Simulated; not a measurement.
Computed results, one entry a study.

```json
{"subject": "B2Pd (built on the sites of a database entry of Ga2Pt): phonons and vibrational spectra", "lattice_ang": [[-0.0, 2.5028, 2.5028], [2.5028, -0.0, 2.5028], [2.5028, 2.5028, -0.0]], "atoms": [["B", 0.25, 0.25, 0.25], ["B", 0.75, 0.75, 0.75], ["Pd", 0.0, 0.0, 0.0]], "method": "DFT PBEsol, scalar-relativistic, plane waves, norm-conserving pseudopotentials", "program": "unnamed code", "settings_of_one_run": "cutoff 1115.67 eV, 12×12×12 k-mesh, 4×4×4 q-mesh, Methfessel-Paxton occupations, smearing width 0.15 eV", "cost": "2 runs, 13 min in all on 4 threads of Arm Neoverse V2, shared host (the runs of this entry)", "notes": "The structure was built from a prototype and need not be the compound’s stable phase. The program’s warnings: phonon interpolation lacks quadrupole term and vibrations at or below zero. With no gap, or one that is small against the smearing, the frequencies hang on the k mesh and the smearing, most of all near Kohn anomalies. The starting cell was built on a prototype and not taken from a measurement, so the phase need not exist. These are harmonic frequencies at zero temperature: anharmonic shifts, linewidths and thermal expansion are left out.", "results": {"space_group_within_0p01_a": "Fm-3m", "volume_per_atom": "10.5 Å³", "electronic_character": "no gap on this mesh", "highest_optical_mode_at_the_zone_centre_no_lo_to_term": "383 cm⁻¹", "lowest_optical_zone_centre_mode": "200 cm⁻¹", "lowest_mode_on_the_q_mesh_acoustic_modes_at_gamma_apart": "-266 cm⁻¹", "highest_frequency_on_the_path_or_at_a_solved_wavevector": "488 cm⁻¹", "imaginary_modes_on_the_4x4x4_q_mesh": "yes"}}
```

[Logs are printed without paths, hosts, clocks, repeated set-up lines and the standing remarks that a program may print on its own settings, such as how far it seeks lower states.]

[Hosts, paths, dates, database ids (printed as entryN), source tags and the programs' standing remarks are cut or masked in the printed files.]
